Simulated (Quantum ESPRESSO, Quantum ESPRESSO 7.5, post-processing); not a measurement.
# 1T-PbI2, 2 layers, AA stacking: a series in the field along the normal

What law, if any, do the results for 1T-PbI2, 2 layers, AA stacking follow against the field along the normal?

Method: plane-wave DFT, PBE, GBRV ultrasoft pseudopotentials (geometry by pw.x at PBE-D3(BJ), GBRV ultrasoft), in Quantum ESPRESSO 7.5.

Most raw output is cut from this account.

**1. The structure**

The cell holds 6 atoms: 4 I and 2 Pb. Its edges and angles: a = 4.660 Å, b = 4.660 Å, c = 23.778 Å, α = 90.0°, β = 90.0°, γ = 120.0°. It derives from PbI2. Vacuum lies along c.

Set-up: Cell and atoms are relaxed without a field with a D3(BJ) correction and then held. Sawtooth field with dipole correction, 17 Å of vacuum in the starting cell, Fermi-Dirac smearing of 0.002 Ry; bands along a path at each field.

Members -0.05, 0.1, -0.1, 0.2, -0.2, 0.3 and -0.3 took the same steps and show in the table alone.

**2. Variable-cell relaxation of the reference**

What the set-up leaves free in this member is relaxed.

ref.relax.in

```
&control
  prefix = 'ref.relax'
  outdir = './out'
  pseudo_dir = './pseudo'
  nstep = 80
  forc_conv_thr = 0.0004
  calculation = 'vc-relax'
  etot_conv_thr = 1e-06
/
&system
  ibrav = 0
  nat = 6
  ntyp = 2
  ecutwfc = 50
  ecutrho = 250
  vdw_corr = 'grimme-d3'
  dftd3_version = 4
  occupations = 'smearing'
  smearing = 'fd'
  degauss = 0.004
/
&electrons
  conv_thr = 1e-09
  mixing_beta = 0.4
  electron_maxstep = 120
  mixing_mode = 'plain'
/
&ions
/
&cell
  cell_dofree = '2Dxy'
  press_conv_thr = 0.3
/
ATOMIC_SPECIES
  I   126.9045  i_pbe_v1.uspp.F.UPF
  Pb  207.2000  pb_pbe_v1.uspp.F.UPF
CELL_PARAMETERS angstrom
  4.66000000000000 0.00000000000000 0.00000000000000
  -2.33000000000000 4.03567838163548 0.00000000000000
  0.00000000000000 0.00000000000000 23.77770876399966
ATOMIC_POSITIONS crystal
  I   0.666666666700 0.333333333300 0.357477673075
  Pb  0.000000000000 0.000000000000 0.395093879071
  I   0.333333333300 0.666666666700 0.432710085068
  I   0.666666666700 0.333333333300 0.567289914932
  Pb  0.000000000000 0.000000000000 0.604906120929
  I   0.333333333300 0.666666666700 0.642522326925
K_POINTS automatic
  6 6 1 0 0 0
```

Run with:

```sh
OMP_NUM_THREADS=1 mpirun -n 4 pw.x -nk 2 -in ref.relax.in > ref.relax.out
```

It took 21 min on 4 MPI ranks of Arm Neoverse V1, shared host; peak memory 1.1 GiB; 86 min of CPU time.

Step by step (22 of 30):

```
step  energy less that of the first step (eV)  largest force (eV/Å)  volume (Å³)
   1                                   0.0000                4.1118       447.17
   2                                  -2.7164                2.9845       468.71
   4                                  -6.2509                0.8533       530.36
   5                                  -6.4841                0.4602       547.36
   7                                  -6.5263                0.2537       555.47
   8                                  -6.5365                0.2146       555.40
   9                                  -6.5537                0.1697       553.99
  11                                  -6.6210                0.2074       544.01
  12                                  -6.6770                0.2991       532.29
  13                                  -6.7457                0.4832       511.84
  15                                  -6.8639                0.7814       467.91
  16                                  -6.9336                0.6917       448.18
  18                                  -7.0249                0.3087       438.77
  19                                  -7.0871                0.3253       433.69
  20                                  -7.1460                0.4859       428.21
  22                                  -7.2151                0.5729       429.51
  23                                  -7.2680                0.4468       429.46
  24                                  -7.3049                0.2517       428.67
  26                                  -7.3266                0.0350       427.73
  27                                  -7.3270                0.0112       427.61
  29                                  -7.3270                0.0013       427.79
  30                                  -7.3262                0.0025       427.79
```

```
cell as run  before  after  change
      a (Å)   4.660  4.558  -2.2 %
      b (Å)   4.660  4.558  -2.2 %
```

The atoms that moved most (Å, along periodic axes as changes of fractional coordinates times the final cell, across vacuum about the mean position):

```
atom     dx     dy      dz  length
  I6  0.000  0.000   2.018   2.018
  I1  0.000  0.000  -2.018   2.018
 Pb2  0.000  0.000  -1.015   1.015
 Pb5  0.000  0.000   1.015   1.015
  I3  0.000  0.000  -0.017   0.017
  I4  0.000  0.000   0.017   0.017
```

Final coordinates:

```xyz
6
Lattice="4.5579 0.0000 0.0000 -2.2789 3.9472 0.0000 0.0000 0.0000 23.7777" Properties=species:S:1:pos:R:3
I     2.2789    1.3157    6.4822
Pb    0.0000    0.0000    8.3792
I     0.0000    2.6315   10.2715
I     2.2789    1.3157   13.5062
Pb    0.0000    0.0000   15.3985
I     0.0000    2.6315   17.2955
```

 The last row is no step: it is a fresh SCF in the final cell with a new plane-wave basis, +1 meV from the row before.

Read from the output:

```
free energy  : -8045.3370 eV
Fermi energy : 0.8148 eV
```

**3. Self-consistent run, 0 V/Å**

The self-consistent run of this member.

Level of this step: plane-wave DFT, PBE, GBRV ultrasoft pseudopotentials (Quantum ESPRESSO 7.5).

m0.scf.in

```
&control
  prefix = 'm0.scf'
  outdir = './out'
  pseudo_dir = './pseudo'
  calculation = 'scf'
  tprnfor = .true.
  tefield = .true.
  dipfield = .true.
/
&system
  ibrav = 0
  nat = 6
  ntyp = 2
  ecutwfc = 40
  ecutrho = 200
  occupations = 'smearing'
  smearing = 'fd'
  degauss = 0.002
  edir = 3
  emaxpos = 0.97
  eopreg = 0.04
  eamp = 0.0
  nbnd = 34
/
&electrons
  conv_thr = 1e-09
  mixing_beta = 0.4
  electron_maxstep = 120
  mixing_mode = 'plain'
/
ATOMIC_SPECIES
  I   126.9045  i_pbe_v1.uspp.F.UPF
  Pb  207.2000  pb_pbe_v1.uspp.F.UPF
CELL_PARAMETERS angstrom
  4.55788566600000 0.00000000000000 0.00000000000000
  -2.27894283300000 3.94724477500000 0.00000000000000
  0.00000000000000 0.00000000000000 23.77770876400000
ATOMIC_POSITIONS crystal
  I   0.666666666700 0.333333333300 0.272615953800
  Pb  0.000000000000 0.000000000000 0.352398345100
  I   0.333333333300 0.666666666700 0.431979541000
  I   0.666666666700 0.333333333300 0.568020459000
  Pb  0.000000000000 0.000000000000 0.647601654900
  I   0.333333333300 0.666666666700 0.727384046200
K_POINTS automatic
  6 6 1 0 0 0
```

Run with:

```sh
OMP_NUM_THREADS=1 mpirun -n 4 pw.x -nk 2 -in m0.scf.in > m0.scf.out
```

Wall time 75 s (4 MPI ranks); peak memory 0.86 GiB; 5 min of CPU time.

Read from the output:

* free energy: -8043.8207 eV
* Fermi energy: 0.4755 eV
* dipole along the normal: 2.08e-5 e·Å
* valence top, on the run's zero: -0.4147 eV
* conduction bottom, on the run's zero: 2.051 eV
* gap by band count: 2.465 eV

**4. Electrostatic potential, 0 V/Å**

plot_num = 11 writes the bare and Hartree potential, from which vacuum levels or, in a crystal, the mean potential are read.

m0.pot.in

```
&inputpp
  prefix = 'm0.scf'
  outdir = './out'
  filplot = 'm0.pot.dat'
  plot_num = 11
/
```

Run with:

```sh
OMP_NUM_THREADS=1 mpirun -n 4 pp.x -in m0.pot.in > m0.pot.out
```

Elapsed: 1.3 s, on 4 MPI ranks; peak memory 0.14 GiB; 4.7 s of CPU time.

This step gave:

| Item | Value |
| --- | --- |
| slope of the potential below | -1.47e-4 eV/Å |
| lower vacuum line continued to the bottom atoms, over the valence top | 6.289 eV |
| vacuum level at the lower face over the valence top of the mesh | 6.290 eV |

Electrostatic potential energy of an electron, with the sawtooth; zero at the highest filled level of the SCF mesh. Table of potential energy, planar mean by z:

```
z (Å)  potential energy, planar mean (eV)
  0.0                                6.29
  0.5                                6.29
  1.0                                6.29
  1.5                                6.29
  2.0                                6.29
  2.5                                6.29
  3.0                                6.29
  3.5                                6.28
  4.0                                6.26
  4.5                                6.16
  5.0                                5.73
  5.5                                3.81
  6.0                               -3.15
  6.5                               -7.95
  7.0                               -3.92
  7.5                              -0.436
  8.0                               -5.07
  8.5                               -6.87
  9.0                               -2.54
  9.5                               -1.10
 10.0                               -6.78
 10.5                               -6.61
 11.0                               0.746
 11.5                                4.95
 12.0                                5.48
 12.5                                3.87
 13.0                               -2.83
 13.5                               -7.92
 14.0                               -4.28
 14.5                              -0.460
 15.0                               -4.90
 15.5                               -6.93
 16.0                               -2.72
 16.5                              -0.839
 17.0                               -6.49
 17.5                               -6.84
 18.0                               0.422
 18.5                                5.02
 19.0                                6.00
 19.5                                6.22
 20.0                                6.27
 20.5                                6.29
 21.0                                6.29
 21.5                                6.29
 22.0                                6.29
 22.5                                6.29
 23.0                                6.29
 23.5                                6.29
```

**5. Band structure, 0 V/Å**

Bands along a path place the edges.

m0.bands.in is the input of step 3 with these lines changed:

```diff
@@ -1,7 +1,6 @@
 &control
-  prefix = 'm0.scf'
+  prefix = 'm0.bands'
   outdir = './out'
   pseudo_dir = './pseudo'
-  calculation = 'scf'
-  tprnfor = .true.
+  calculation = 'bands'
   tefield = .true.
@@ -25,6 +24,6 @@
 &electrons
-  conv_thr = 1e-09
+  conv_thr = 1e-07
   mixing_beta = 0.4
   electron_maxstep = 120
-  mixing_mode = 'plain'
+  mixing_mode = 'local-TF'
 /
@@ -44,3 +43,7 @@
   I   0.333333333300 0.666666666700 0.727384046200
-K_POINTS automatic
-  6 6 1 0 0 0
+K_POINTS crystal_b
+4
+  0.0000000000 0.0000000000 0.0000000000 10
+  0.5000000000 0.0000000000 0.0000000000 10
+  0.3333333333 0.3333333333 0.0000000000 10
+  0.0000000000 0.0000000000 0.0000000000 1
```

Run with:

```sh
cp -r out/m0.scf.save out/m0.bands.save
cp out/m0.scf.xml out/m0.bands.xml
OMP_NUM_THREADS=1 mpirun -n 4 pw.x -nk 4 -in m0.bands.in > m0.bands.out
```

Elapsed: 1.8 min, on 4 MPI ranks; peak memory 0.62 GiB; 7.1 min of CPU time.

Numbers from this step:

| Quantity | Value |
| --- | --- |
| valence top, on the run's zero | -0.3977 eV |
| gap by band count | 2.448 eV |

Band numbers count within the set of bands kept for display. The electronic bands at the labelled points (eV, zero at the highest filled level of the SCF mesh; v1 is the highest filled band, c1 the lowest empty one):

```
  point     v4     v3     v2     v1    c1    c2    c3    c4
      Γ  -0.62  -0.56  -0.56  -0.01  2.47  2.60  3.39  3.39
halfway  -0.68  -0.55  -0.33  -0.06  2.97  3.27  3.76  3.84
      M  -0.83  -0.71  -0.65  -0.41  3.11  3.31  3.89  3.94
halfway  -0.91  -0.76  -0.31  -0.30  3.52  3.60  3.89  3.92
      K  -0.78  -0.78  -0.41  -0.10  3.61  3.61  4.08  4.08
halfway  -0.84  -0.58  -0.12  -0.09  3.38  3.52  3.54  3.75
      Γ  -0.62  -0.56  -0.56  -0.01  2.47  2.60  3.39  3.39
```

Along this path the valence top lies between Γ and M and the conduction bottom at Γ.

**6. SCF with pw.x, 0.05 V/Å**

m1.scf.in is the input of step 3 with these lines changed:

```diff
@@ -1,3 +1,3 @@
 &control
-  prefix = 'm0.scf'
+  prefix = 'm1.scf'
   outdir = './out'
@@ -21,3 +21,3 @@
   eopreg = 0.04
-  eamp = 0.0
+  eamp = 0.00097235
   nbnd = 34
@@ -29,2 +29,3 @@
   mixing_mode = 'plain'
+  startingpot = 'file'
 /
```

Run with:

```sh
cp -r out/m0.scf.save out/m1.scf.save
OMP_NUM_THREADS=1 mpirun -n 4 pw.x -nk 2 -in m1.scf.in > m1.scf.out
```

Elapsed: 69 s, on 4 MPI ranks; peak memory 0.87 GiB; 4.6 min of CPU time.

This step gave:

```
free energy                          : -8043.8221 eV
Fermi energy                         : 0.4793 eV
dipole along the normal              : 0.05642 e·Å
valence top, on the run's zero       : -0.4009 eV
conduction bottom, on the run's zero : 2.049 eV
gap by band count                    : 2.450 eV
```

**7. Self-consistent run, 0.4 V/Å**

m9.scf.in is the input of step 6 with these lines changed:

```diff
@@ -1,3 +1,3 @@
 &control
-  prefix = 'm1.scf'
+  prefix = 'm9.scf'
   outdir = './out'
@@ -21,3 +21,3 @@
   eopreg = 0.04
-  eamp = 0.00097235
+  eamp = 0.00777876
   nbnd = 34
```

Run with:

```sh
cp -r out/m0.scf.save out/m9.scf.save
OMP_NUM_THREADS=1 mpirun -n 4 pw.x -nk 2 -in m9.scf.in > m9.scf.out
```

Run time: 2 min. Hardware: 4 MPI ranks; peak memory 0.85 GiB; 8.2 min of CPU time.

Read from the output:

* free energy: -8043.9111 eV
* Fermi energy: 0.6179 eV
* dipole along the normal: 0.4521 e·Å
* valence top, on the run's zero: -0.1607 eV
* conduction bottom, on the run's zero: 1.881 eV
* gap by band count: 2.042 eV

**8. Self-consistent run, -0.4 V/Å**

m10.scf.in is the input of step 7 with these lines changed:

```diff
@@ -1,3 +1,3 @@
 &control
-  prefix = 'm9.scf'
+  prefix = 'm10.scf'
   outdir = './out'
@@ -21,3 +21,3 @@
   eopreg = 0.04
-  eamp = 0.00777876
+  eamp = -0.00777876
   nbnd = 34
```

Run with:

```sh
cp -r out/m0.scf.save out/m10.scf.save
OMP_NUM_THREADS=1 mpirun -n 4 pw.x -nk 2 -in m10.scf.in > m10.scf.out
```

Wall time 2 min (4 MPI ranks); peak memory 0.87 GiB.

Numbers from this step:

| Quantity | Value |
| --- | --- |
| Fermi energy | 0.5186 eV |
| dipole along the normal | -0.4521 e·Å |
| valence top, on the run's zero | -0.2600 eV |
| conduction bottom, on the run's zero | 1.782 eV |

**9. The series side by side**

The series in one table, energies over the lowest:

```
the field along the normal  dipole (e Å)  gap along the path (eV)  lower vacuum line at the bottom atoms, over the zero (eV)  energy (eV)
                  -0.4 V/Å       -0.4521                    2.029                                                      5.981       0.0000
                  -0.3 V/Å       -0.3389                    2.162                                                      6.069       0.0396
                  -0.2 V/Å       -0.2259                    2.291                                                      6.156       0.0678
                  -0.1 V/Å       -0.1129                    2.404                                                      6.236       0.0847
                 -0.05 V/Å      -0.05642                    2.437                                                      6.268       0.0890
                     0 V/Å     2.082e-05                    2.448                                                      6.289       0.0904
                  0.05 V/Å       0.05642                    2.437                                                      6.295       0.0890
                   0.1 V/Å        0.1129                    2.404                                                       6.29       0.0847
                   0.2 V/Å        0.2259                    2.291                                                      6.265       0.0678
                   0.3 V/Å        0.3389                    2.162                                                      6.234       0.0396
                   0.4 V/Å        0.4521                    2.028                                                      6.201       0.0000
```

**10. A check by hand**

4πα/A = 180.95 × 1.1289 e Å²/V / 17.991 Å² = 11.35 Å.

In linear response the energy changes by −(p₀ + p)E/2: at 0.2 V/Å, −(0.0000 + 0.2259) × 0.2/2 = -0.0226 eV; the runs give -0.0226 eV.

**11. Outcome**

- 4πα/A from the weak fields: 11.35 Å
- gap along the path, at -0.4 V/Å and at 0.4 V/Å: 2.03, 2.03 eV
- lower vacuum line at the bottom atoms, over the zero, at -0.4 V/Å and at 0.4 V/Å: 5.98, 6.20 eV

**Reading.** The series holds 11 members; 4πα/A from the weak fields: 11.35 Å (PBE, GBRV ultrasoft). The strongest fields leave the weak-field line by 0.1 % of the induced dipole. From -0.4 V/Å to 0.4 V/Å the gap along the path goes from 2.03 to 2.03 eV by way of 2.45 at 0 V/Å. From -0.4 V/Å to 0.4 V/Å the lower vacuum line at the bottom atoms, over the zero goes from 5.98 to 6.20 eV by way of 6.30 at 0.05 V/Å. Ions are held; semilocal gaps are too small; in strong fields empty levels can belong to the vacuum; one stacking.

[Logs are printed without paths, hosts, clocks, repeated set-up lines and the standing remarks that a program may print on its own settings, such as how far it seeks lower states.]

[Hosts, paths, dates, database ids (printed as entryN), source tags and the programs' standing remarks are cut or masked in the printed files.]

[Maps of the electrostatic potential energy from the unnamed code leave out the sawtooth potential of an applied field or a dipole correction, so their vacuum need not be flat; planar profiles and work functions include it.]
